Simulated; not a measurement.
Records of electronic-structure calculations.

## LiScMnGe2: relaxing a made-up structure

Symmetry: I-4m2, No. 119, tetragonal system. Conventional cell: a = 3.814 Å, b = 3.814 Å, c = 10.831 Å, α = 90.00°, β = 90.00°, γ = 90.00°. Nearest to Ge lie 1 Ge at 2.42 Å and 2 Li at 2.42 Å and 2 Mn at 2.42 Å and 4 Sc at 2.96 Å. Mn has 4 Ge at 2.42 Å and 4 Li at 2.70 Å nearest. Sc has 8 Ge at 2.96 Å nearest. Li has 4 Ge at 2.42 Å and 4 Mn at 2.70 Å nearest. Farther neighbours are not listed.

```xyz
5
Lattice="-1.9068 1.9068 5.4153 1.9068 -1.9068 5.4153 1.9068 1.9068 -5.4153" Properties=species:S:1:pos:R:3 pbc="T T T"
Ge    0.0000    0.0000    4.2057
Ge    0.0000    0.0000    6.6249
Mn    1.9068    0.0000    2.7076
Sc    0.0000    0.0000    0.0000
Li    0.0000    1.9068    2.7076
```

```yaml
method: DFT, PBEsol, plane-wave PAW, files of the set soft_1, scalar-relativistic, ferromagnetic start, cell and ions relaxed at zero pressure; PAW set soft_1
program: unnamed code
settings: cutoff 420 eV, 9×9×9 k-mesh, Fermi-Dirac occupations, smearing width 0.05 eV, collinear spin, PAW set soft 1, starting moments 0 0 4 0 0 μB
cost: 1 run, 2.1 min in all on 4 threads of Arm Neoverse V1, shared host (the runs of this entry)
notes: The run is spin-polarised, with a total moment of 2.91 μB a cell (absolute 3.35).
space_group_relaxed: I-4m2
conventional_cell: a = 3.814, b = 3.814, c = 10.831 Å; α = 90.0°, β = 90.0°, γ = 90.0°
volume_per_atom: 15.75 Å³ (guess 15.96)
total_moment: 2.91 μB in the cell of 5 atoms
```

LiScMnGe2 relaxes to I-4m2 with a = 3.814, b = 3.814 and c = 10.831 Å. The guessed volume was near the relaxed one.

[Logs are printed without paths, hosts, clocks, repeated set-up lines and the standing remarks that a program may print on its own settings, such as how far it seeks lower states.]

[Hosts, paths, dates, database ids (printed as entryN), source tags and the programs' standing remarks are cut or masked in the printed files.]
